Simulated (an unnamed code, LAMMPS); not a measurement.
# Glassy 46SiO2-16Al2O3-16BaO-16Li2O-5Sc2O3 (mol %) (121 atoms): where an added charge goes, part 2 of 4

Aim: add and remove one electron in glassy 46SiO2-16Al2O3-16BaO-16Li2O-5Sc2O3 (mol %) (121 atoms), with atoms held and relaxed, and read trapping energy and localisation.

unnamed code; Kohn-Sham DFT, RPBE, PAW (set soft_2), plane waves.

The cell: 17 Si, 12 Al, 6 Ba, 12 Li, 4 Sc and 70 O. The quench rate of 10 K/ps is orders of magnitude faster than experiment. The network of bonds at the start is that of the classical potential that made the cell. Sampling is at Γ alone, for a cell whose shortest periodic width is 12 Å. No spin–orbit coupling is included.

So far. Step 2 (Single point at the start): The r.m.s. force at the start is 0.87 eV/Å. Step 3 (Relaxation): The relaxation converged after 15 steps, 5.98 eV below its start, with a largest force component of 0.050 eV/Å.

## Step 4: Single point at the relaxed geometry

The electronic structure is read at the final geometry, in a run of its own.

File input.yaml:

```yaml
crystal:
  lattice:
    - [11.67426, 0.0, 0.0]
    - [0.0, 11.67426, 0.0]
    - [0.0, 0.0, 11.67426]
  atoms:
    - { symbol: Si, position: [0.53212, 0.63221, 0.85974] }
    - { symbol: Si, position: [0.99495, 0.10104, 0.62838] }
    - { symbol: Si, position: [0.44617, 0.44855, 0.69555] }
    - { symbol: Si, position: [0.67735, 0.64545, 0.41938] }
    - { symbol: Si, position: [0.01736, 0.72727, 0.59297] }
    - { symbol: Si, position: [0.33371, 0.99408, 0.32364] }
    [... 109 atom lines left out ...]
    - { symbol: O, position: [0.21968, 0.61921, 0.25814] }
    - { symbol: O, position: [0.98364, 0.12292, 0.1851] }
    - { symbol: O, position: [0.39239, 0.14199, 0.67068] }
    - { symbol: O, position: [0.59954, 0.98147, 0.53965] }
    - { symbol: O, position: [0.28543, 0.86062, 0.70687] }
    - { symbol: O, position: [0.0152, 0.1633, 0.96443] }
kpoints:
  mp_grid: { grid: [1, 1, 1] }
hamiltonian:
  xc: rpbe
scf:
  occupations: { method: fixed }
output:
  forces: true
  stress: true
  populations: true
  dos:
    method: { smearing: { sigma: 0.1 } }
    de: 0.1
    projected: { site_lists: { Al: [Al], Ba: [Ba], Li: [Li], O: [O], Sc: [Sc] } }
  eigenvalues: true
  write_density: true
  write_potential: true
  volumetric_format: npy
```

Launch:

```sh
dft run input.yaml --threads 4 --pin off --max-ram 8192MiB --backend cpu --events-out ev --progress --plain --runs-dir out
```

Numbers of over 12 decimals in the logs are rounded to 6 here.

What it wrote:

```text
[...]
Crystal: 121 atoms, lattice volume = 1591.066 Å³
Basis set: ecut = 420 eV, 31103 PW (Γ), exchange–correlation on 160×160×160 points (8 copies of the dense FFT grid, shifted against one another)
Bands: 453, of which v1, the nominal top of the filled ones, is band 332 counted from 1 (331 counted from 0)
Symmetry: 1 space group operations
[...]
k-points: 1
[...]
SCF iter   1: F=—  HF=-104132.784912 eV  |F-HF|=—  |Δ(HF+E_count)|=         —  Δρ=4.49e-3  dr2=3.58e-1  ethr=1.77e-3  ⟨swp⟩=4.0  Hψ=1633  notcnv=0  defer=114
[...]
SCF iter  11: F=-104132.742894 eV  HF=-104132.742894 eV  |F-HF|=1.29e-8  |Δ(HF+E_count)|=   5.02e-8  Δρ=7.63e-7  dr2=1.13e-8  ethr=1.51e-11  ⟨swp⟩=7.0  Hψ=2350  notcnv=0
SCF 1 converged in 11 iterations: F = -104132.742894 eV  dr2 = 1.13e-8
[...]
SCF converged after 11 iterations
Free energy (F): -104132.742894 eV
[...]
Internal energy: -104132.742894 eV  (E = F + TS)
E sigma→0 (E₀):  -104132.742894 eV
Fermi energy:    4.602062 eV
[...]
--- Forces (eV/Å), atoms counted from 1 ---
  atom   1  Si    -0.01890971     0.00815682     0.00104681
  atom   2  Si     0.00229474     0.00662484    -0.00239816
  atom   3  Si    -0.01691713    -0.00594573     0.00419289
  atom   4  Si     0.01197238    -0.01311573    -0.01037714
  atom   5  Si     0.01631388     0.00091117     0.00589410
  atom   6  Si    -0.00233815     0.01963121    -0.02427699
  atom   7  Si    -0.00588164    -0.00959327     0.00420412
  atom   8  Si     0.01013886    -0.00146009    -0.00298488
  atom   9  Si    -0.00641133    -0.01095535     0.00581794
  atom  10  Si    -0.02045408     0.01366185    -0.00889568
  atom  11  Si     0.00431716    -0.00723007    -0.02150653
  atom  12  Si    -0.00753241    -0.02874265    -0.00883097
  atom  13  Si    -0.01119823    -0.01436408    -0.00644824
  atom  14  Si     0.00455447    -0.00217122     0.00999373
[...]
atom 120  O     -0.00496386     0.01393966    -0.00460517
  atom 121  O     -0.00757759    -0.00556270    -0.00105150
  max |Σ_I F_I| component: 8.74e-5 eV/Å
--- Stress (GPa, compression-positive) ---
        4.097736       0.586879       1.181325
        0.586890       3.397818       1.381969
        1.181330       1.381969       3.991208
  P = ⅓ Tr σ = 3.8289 GPa (38.289 kbar)
--- Band table (eV) ---
[...]
--- Löwdin populations: 121 sites ---
  site symbol       q [e]
     0     Si      2.2957
     1     Si      2.3265
     2     Si      2.4187
[...]
120      O      6.8330
  spilling = 0.010933 (of n_electrons = 664.000000)
```

Wall time 34 s (4 threads of Arm Neoverse V2, shared host); peak memory 2.5 GiB; 2.2 min of CPU time.

Read from the output:

```
free energy                                      : -104132.7429 eV
free energy per atom                             : -860.6012 eV/atom
SCF cycles                                       : 11
pressure                                         : 3.829 GPa
r.m.s. force component                           : 0.00977 eV/Å
longest force                                    : 0.0521 eV/Å
Fermi energy                                     : 4.602 eV
gap (highest filled to lowest empty level) : 4.06 eV
spilling of the projection                       : 0.01093
```

Löwdin charges by element (they lack the spilled electrons, 0.060 e an atom on average):

```tsv
element	coordination	atoms	mean charge (e)	spread	least	most
Al	all	12	1.27	0.0436	1.20	1.33
Ba	all	6	1.90	0.0189	1.86	1.92
Li	all	12	0.813	0.0183	0.775	0.84
O	all	70	-0.891	0.0559	-1.04	-0.792
Sc	all	4	1.29	0.0348	1.23	1.33
Si	all	17	1.65	0.0553	1.57	1.76
```

Density of states as counts of states in windows of 1 eV (from the Fermi level), total and the larger projections:

```tsv
from (eV)	to (eV)	total	O p	O s	Ba p
-18	-17	44.7	0.4	34.9	0.1
-17	-16	40.2	0.4	32.6	0.1
-16	-15	10.7	0.1	8.9	0.1
-15	-12	0.0	0.0	0.0	0.0
-12	-11	4.1	0.1	0.0	4.0
-11	-10	31.9	1.2	0.4	29.9
-10	-9	2.0	1.3	0.1	0.0
-9	-8	6.7	4.5	0.4	0.0
-8	-7	8.6	5.9	0.5	0.0
-7	-6	18.0	13.0	0.8	0.0
-6	-5	25.8	19.4	0.8	0.1
-5	-4	44.3	34.2	1.5	0.1
-4	-3	67.2	55.7	1.8	0.2
-3	-2	82.7	73.8	1.1	0.3
-2	-1	96.8	89.8	0.7	0.4
-1	0	64.3	61.1	0.2	0.2
0	1	3.6	3.4	0.0	0.0
1	3	0.0	0.0	0.0	0.0
3	4	0.1	0.0	0.0	0.0
4	5	13.1	0.9	0.6	0.0
```

With fixed occupations the program's Fermi level is the highest filled level; weight inside the gap is the broadening of levels at its edges.

Between -26 and -18 eV lie 56 more states.

The stored curve holds about 607 of the 664 electrons; the rest, give or take the few that broadening carries across the Fermi level, lie in deeper levels below its range.

Not all projections were asked for or kept, so they needn't add up to the total.

The levels nearest the highest filled one (over half full), pooled over k-points and spins:

```tsv
level less the highest filled one (eV)	occupation
-0.294	2
-0.274	2
-0.233	2
-0.073	2
-0.0238	2
0	2
4.06	0
4.70	0
4.78	0
4.81	0
4.86	0
4.87	0
```

Valence density in the ab plane at fractional z = 0.095, with atoms of Si and Al and Ba and Li and O within 0.2 Å of it. It is the smooth field of the valence electrons, not physical close to the nuclei.

Ten steps, logarithmic in the rise over the least value, from '0' (0.0 e/Å³) to '9' (6.1 e/Å³), each cell a mean:
```
433456532111111001112221100013565
421122211122221111123332100013565
211111001122222223333333210002333
101111001221113466653134432100111
000111123443224699864356775310000
100001246775324689864358997421111
321001257986322356532247986422234
431111346775210112110124543212455
532233344543200001000012111112456
334566542343211112110011000002344
335677644566643233211000000001333
544566434699964333321000111112456
743233223689864223321000111113688
742233332356543444321000010013688
432456654222223566531000000002456
223566566310013677631000011000122
013665566310013566534641222100000
012466665211011233238973333210000
111244442111111223225642333210001
221111111111112356642111122211122
433222211111112589964100000001234
433456532100012589964100000001234
334689863100001356642100000001234
434689863111100122221110000012344
```
Columns run along a (11.7 Å), rows up along b (11.7 Å). Atoms in or near the plane, at fractional coordinates: Si at (0.48, 0.48), Si at (0.64, 0.85), Al at (0.38, 0.84), Ba at (0.17, 0.32), Li at (0.64, 0.26), O at (0.52, 0.78), O at (0.16, 0.03), O at (0.53, 0.12), O at (0.34, 0.49), O at (0.75, 0.75).

Electrostatic potential energy in the ab plane at fractional z = 0.095, with atoms of Si and Al and Ba and Li and O within 0.2 Å of it. With pseudopotentials it is smooth inside the atoms' cores, unlike the true potential.

Ten even steps from '0' (-41 eV) to '9' (11 eV), each cell a mean:
```
888987899999999999999999999999978
999999999998888999987778999999988
999999999976666899851015899999999
999889999866776776730004899999999
999889999876666620252125458999999
999999997557778721277773004999999
999999984127999987899996226999999
899999875458999999999999889999988
678998631268999999999988899999876
026876500048999999999888899999740
026744642456787667899999999999730
468877888610163002789999999999864
589999999720251001689999999999842
699887788987875224799999999999732
998753347899998766899999999999988
997420014789999744799899999999999
987410013789999977886568999999999
998632236899999999974248999999999
999876678999998889986568999888999
999998899999999887799899999888999
777899999999999830179999999999988
114788899999999830169999999999974
002621389999999987799999999999973
335620279999999999999999999999986
```
Columns run along a (11.7 Å; values clipped at the 3rd and 97th percentile), rows up along b (11.7 Å). Atoms in or near the plane, at fractional coordinates: Si at (0.48, 0.48), Si at (0.64, 0.85), Al at (0.38, 0.84), Ba at (0.17, 0.32), Li at (0.64, 0.26), O at (0.52, 0.78), O at (0.16, 0.03), O at (0.53, 0.12), O at (0.34, 0.49), O at (0.75, 0.75).

Filled and empty levels are parted by 4.06 eV (at Γ alone); a semilocal functional tends to put such gaps too low. In a disordered cell it changes from sample to sample, and tail or defect levels can set it. Mean Löwdin charges: Al +1.27, Ba +1.90, Li +0.81, O -0.89, Sc +1.29, Si +1.65 e (they miss 1.1 % of the electrons, so they add up to more than the cell's charge).

## Step 5: An extra electron, atoms held

The electron count changes by one with the atoms held: a vertical process, on a uniform background, with spin and a narrow Fermi–Dirac smearing. Its energy against the neutral cell hangs on the program's zero of potential.

input.yaml, the sections that differ from step 4:

```yaml
crystal:
  lattice:
    - [11.67426, 0.0, 0.0]
    - [0.0, 11.67426, 0.0]
    - [0.0, 0.0, 11.67426]
  atoms:
    [... the 121 atom lines of step 4 ...]
total_charge: -1
scf:
  occupations: { method: fermi_dirac, width: 0.01 }
  lower_state_search: "off"
magnetization:
  spin_polarized: true
  initial_magnetization: 1
# kpoints, hamiltonian, output: as in step 4
```

What it wrote:

```text
[...]
Crystal: 121 atoms, lattice volume = 1591.066 Å³
Basis set: ecut = 420 eV, 31103 PW (Γ), exchange–correlation on 160×160×160 points (8 copies of the dense FFT grid, shifted against one another)
Bands: 454, of which v1, the nominal top of the filled ones, is band 333 counted from 1 (332 counted from 0)
Symmetry: 1 space group operations
[...]
k-points: 1
[...]
Starting moments: Σ|m| = 1 μB on 121 of 121 sites
[...]
SCF iter   1: F=—  HF=-104180.332087 eV  |F-HF|=—  |Δ(HF+E_count)|=         —  Δρ=4.65e-2 (↑4.65e-2 ↓4.62e-2)  dr2=2.60e2  dr2_m=2.49e-1  M=1.000 μB ∫|m|=1.041 μB  β_m=1.00  ethr=3.10e-3  ⟨swp⟩=6.0  Hψ=3948  notcnv=0  defer=204
[...]
spin=Collinear: Kerker preconditioning applied to the charge; magnetization (m = ρ↑ − ρ↓) channel mixes plain (no charge-response kernel on spin).
SCF iter   2: F=—  HF=-104154.493282 eV  |F-HF|=—  |Δ(HF+E_count)|=         —  Δρ=2.91e-2 (↑2.88e-2 ↓2.91e-2)  dr2=1.12e2  dr2_m=2.06e-1  M=0.224 μB ∫|m|=0.381 μB  β_m=0.30  ethr=3.10e-3  ⟨swp⟩=3.0  Hψ=1734  notcnv=0  defer=216
[...]
SCF iter  10: F=—  HF=-104124.288480 eV  |F-HF|=—  |Δ(HF+E_count)|=   1.09e-1  Δρ=1.75e-3 (↑1.75e-3 ↓1.73e-3)  dr2=7.48e-1  dr2_m=1.76e-3  M=1.000 μB ∫|m|=1.033 μB  β_m=0.30  ethr=1.82e-4  ⟨swp⟩=2.5  Hψ=889  notcnv=0  defer=229
[...]
spin-set hold released at iteration 10 (site moments contracting): the magnetisation degrees of freedom join the quasi-Newton model from the next iteration; the mixer history was flushed
SCF iter  11: F=—  HF=-104124.282044 eV  |F-HF|=—  |Δ(HF+E_count)|=   6.44e-3  Δρ=1.36e-3 (↑1.36e-3 ↓1.35e-3)  dr2=6.46e-1  dr2_m=1.05e-3  M=1.000 μB ∫|m|=1.036 μB  β_m=0.61  ethr=1.13e-4  ⟨swp⟩=3.0  Hψ=698  notcnv=0  defer=229
SCF iter  12: F=—  HF=-104124.250645 eV  |F-HF|=—  |Δ(HF+E_count)|=   3.14e-2  Δρ=5.90e-4 (↑5.82e-4 ↓5.90e-4)  dr2=3.52e-1  dr2_m=3.63e-5  M=1.000 μB ∫|m|=1.054 μB  β_m=0.79  ethr=9.72e-5  ⟨swp⟩=5.5  Hψ=1357  notcnv=0  defer=229
[...]
spin=Collinear: Resta preconditioning applied to the charge; magnetization (m = ρ↑ − ρ↓) channel mixes plain (no charge-response kernel on spin).
SCF iter  13: F=—  HF=-104124.167645 eV  |F-HF|=—  |Δ(HF+E_count)|=   8.30e-2  Δρ=1.11e-3 (↑1.11e-3 ↓8.96e-4)  dr2=7.32e-2  dr2_m=1.69e-3  M=1.000 μB ∫|m|=1.067 μB  β_m=0.75  ethr=5.29e-5  ⟨swp⟩=5.0  Hψ=1454  notcnv=0  defer=224
SCF iter  14: F=—  HF=-104124.155337 eV  |F-HF|=—  |Δ(HF+E_count)|=   1.23e-2  Δρ=4.50e-4 (↑4.44e-4 ↓4.50e-4)  dr2=1.51e-2  dr2_m=1.28e-4  M=1.000 μB ∫|m|=1.070 μB  β_m=0.76  ethr=1.10e-5  ⟨swp⟩=6.5  Hψ=1932  notcnv=0  defer=225
[...]
SCF iter  21: F=—  HF=-104124.155489 eV  |F-HF|=—  |Δ(HF+E_count)|=   3.06e-7  Δρ=1.22e-6 (↑1.22e-6 ↓1.15e-6)  dr2=1.18e-7  dr2_m=7.70e-10  M=1.000 μB ∫|m|=1.065 μB  β_m=0.78  ethr=1.24e-10  ⟨swp⟩=2.5  Hψ=1343  notcnv=0  defer=225
SCF iter  22: F=-104124.155489 eV  HF=-104124.155489 eV  |F-HF|=1.31e-8  |Δ(HF+E_count)|=   8.82e-8  Δρ=7.92e-7 (↑7.92e-7 ↓7.89e-7)  dr2=4.16e-8  dr2_m=3.52e-10  M=1.000 μB ∫|m|=1.065 μB  ethr=1.50e-11  ⟨swp⟩=27.0  Hψ=9099  notcnv=0
SCF 1 converged in 22 iterations: F = -104124.155489 eV  dr2 = 4.16e-8
[...]
SCF converged after 22 iterations
Magnetization: 1.0000 μB (333.0000 up, 332.0000 down)
Absolute magnetization: 1.0672 μB (∫|ρ↑−ρ↓|, with the PAW one-centre terms)
[...]
Per-site moments (μB) at R_I (Å): [(0.000394187, 0.671959), (0.000433148, 0.673267), (0.000260842, 0.669138), (0.0003517, 0.661317), (0.000461269, 0.669830), [...]
Free energy (F): -104124.155489 eV
[...]
Internal energy: -104124.155488 eV  (E = F + TS)
E sigma→0 (E₀):  -104124.155489 eV
Entropy (-TS):   -0.000001 eV (-0.000 meV/atom)
Fermi energy:    8.695750 eV
[...]
Σ components = -104124.155489   (vs F -104124.155489, Δ=0.00e0)
--- Forces (eV/Å), atoms counted from 1 ---
  atom   1  Si    -0.10060290    -0.11140470    -0.11718248
  atom   2  Si     0.27806250     0.30803835    -0.13149186
  atom   3  Si    -0.54934085    -0.34868352    -0.12504830
  atom   4  Si    -0.06209302    -0.09052679     0.03472257
[...]
atom 121  O     -0.07529057    -0.10859930     0.10769309
  max |Σ_I F_I| component: 5.23e-5 eV/Å
--- Stress (GPa, compression-positive) ---
        3.962475       0.610077       1.146316
        0.610087       3.333382       1.407728
        1.146321       1.407728       3.852654
  P = ⅓ Tr σ = 3.7162 GPa (37.162 kbar)
--- Band table (eV) ---
[...]
--- Löwdin populations: 121 sites ---
  site symbol       q [e]    m [muB]
     0     Si      2.3006     0.0026
     1     Si      2.3296     0.0055
     2     Si      2.4220     0.0082
[...]
120      O      6.8359     0.0015
  spilling = 0.011125 (of n_electrons = 665.000000)
```

The job ended after 91 s (4 threads; peak memory 4.1 GiB).

An extra electron, atoms held: the energy stands 8.59 eV above that of the reference, with a moment of 1.00 μB.

The levels nearest the highest filled one (over half full), pooled over k-points and spins:

```tsv
level less the highest filled one (eV)	occupation
-4.04	1
-3.97	1
-3.97	1
0	1
0.262	0
0.659	0
0.758	0
0.796	0
```

Spin density in the ab plane at fractional z = 0.095, with atoms of Si and Al and Ba and Li and O within 0.2 Å of it.

Ten even steps from '0' (-0.25 × 1e-3 e/Å³) to '9' (3.40 × 1e-3 e/Å³), each cell a mean:
```
011100001111111111111111111110011
011111111111111111111111111110000
112221111111111111111112111111001
223222111111111001000011100111112
233322111111110035201100110011122
223322100100111011001101431011112
122222102630011000001100100011101
012222111210111110011100001111000
011111210012111111111110111111000
111010011121111111111111111122210
110021011001101222111111111122331
010000011039610112221111001111110
000000000012201112221111000000000
000100000000012111221111111100022
001001110111111000011111111110000
111011220122221010011111111111111
221012210123321000001111111111111
111013311233332110001110101111111
111001012333333210000100000011111
111100112343322101000111111111111
111100112333221036200111111112221
111000012333211023001111222222232
111013201232211000001111122222221
011001201122111111111111111111100
```
Columns run along a (11.7 Å), rows up along b (11.7 Å). Atoms in or near the plane, at fractional coordinates: Si at (0.48, 0.48), Si at (0.64, 0.85), Al at (0.38, 0.84), Ba at (0.17, 0.32), Li at (0.64, 0.26), O at (0.52, 0.78), O at (0.16, 0.03), O at (0.53, 0.12), O at (0.34, 0.49), O at (0.75, 0.75).

(Continued in part 3 of 4.)

[Logs are printed without paths, hosts, clocks, repeated set-up lines and the standing remarks that a program may print on its own settings, such as how far it seeks lower states.]

[Hosts, paths, dates, database ids (printed as entryN), source tags and the programs' standing remarks are cut or masked in the printed files.]
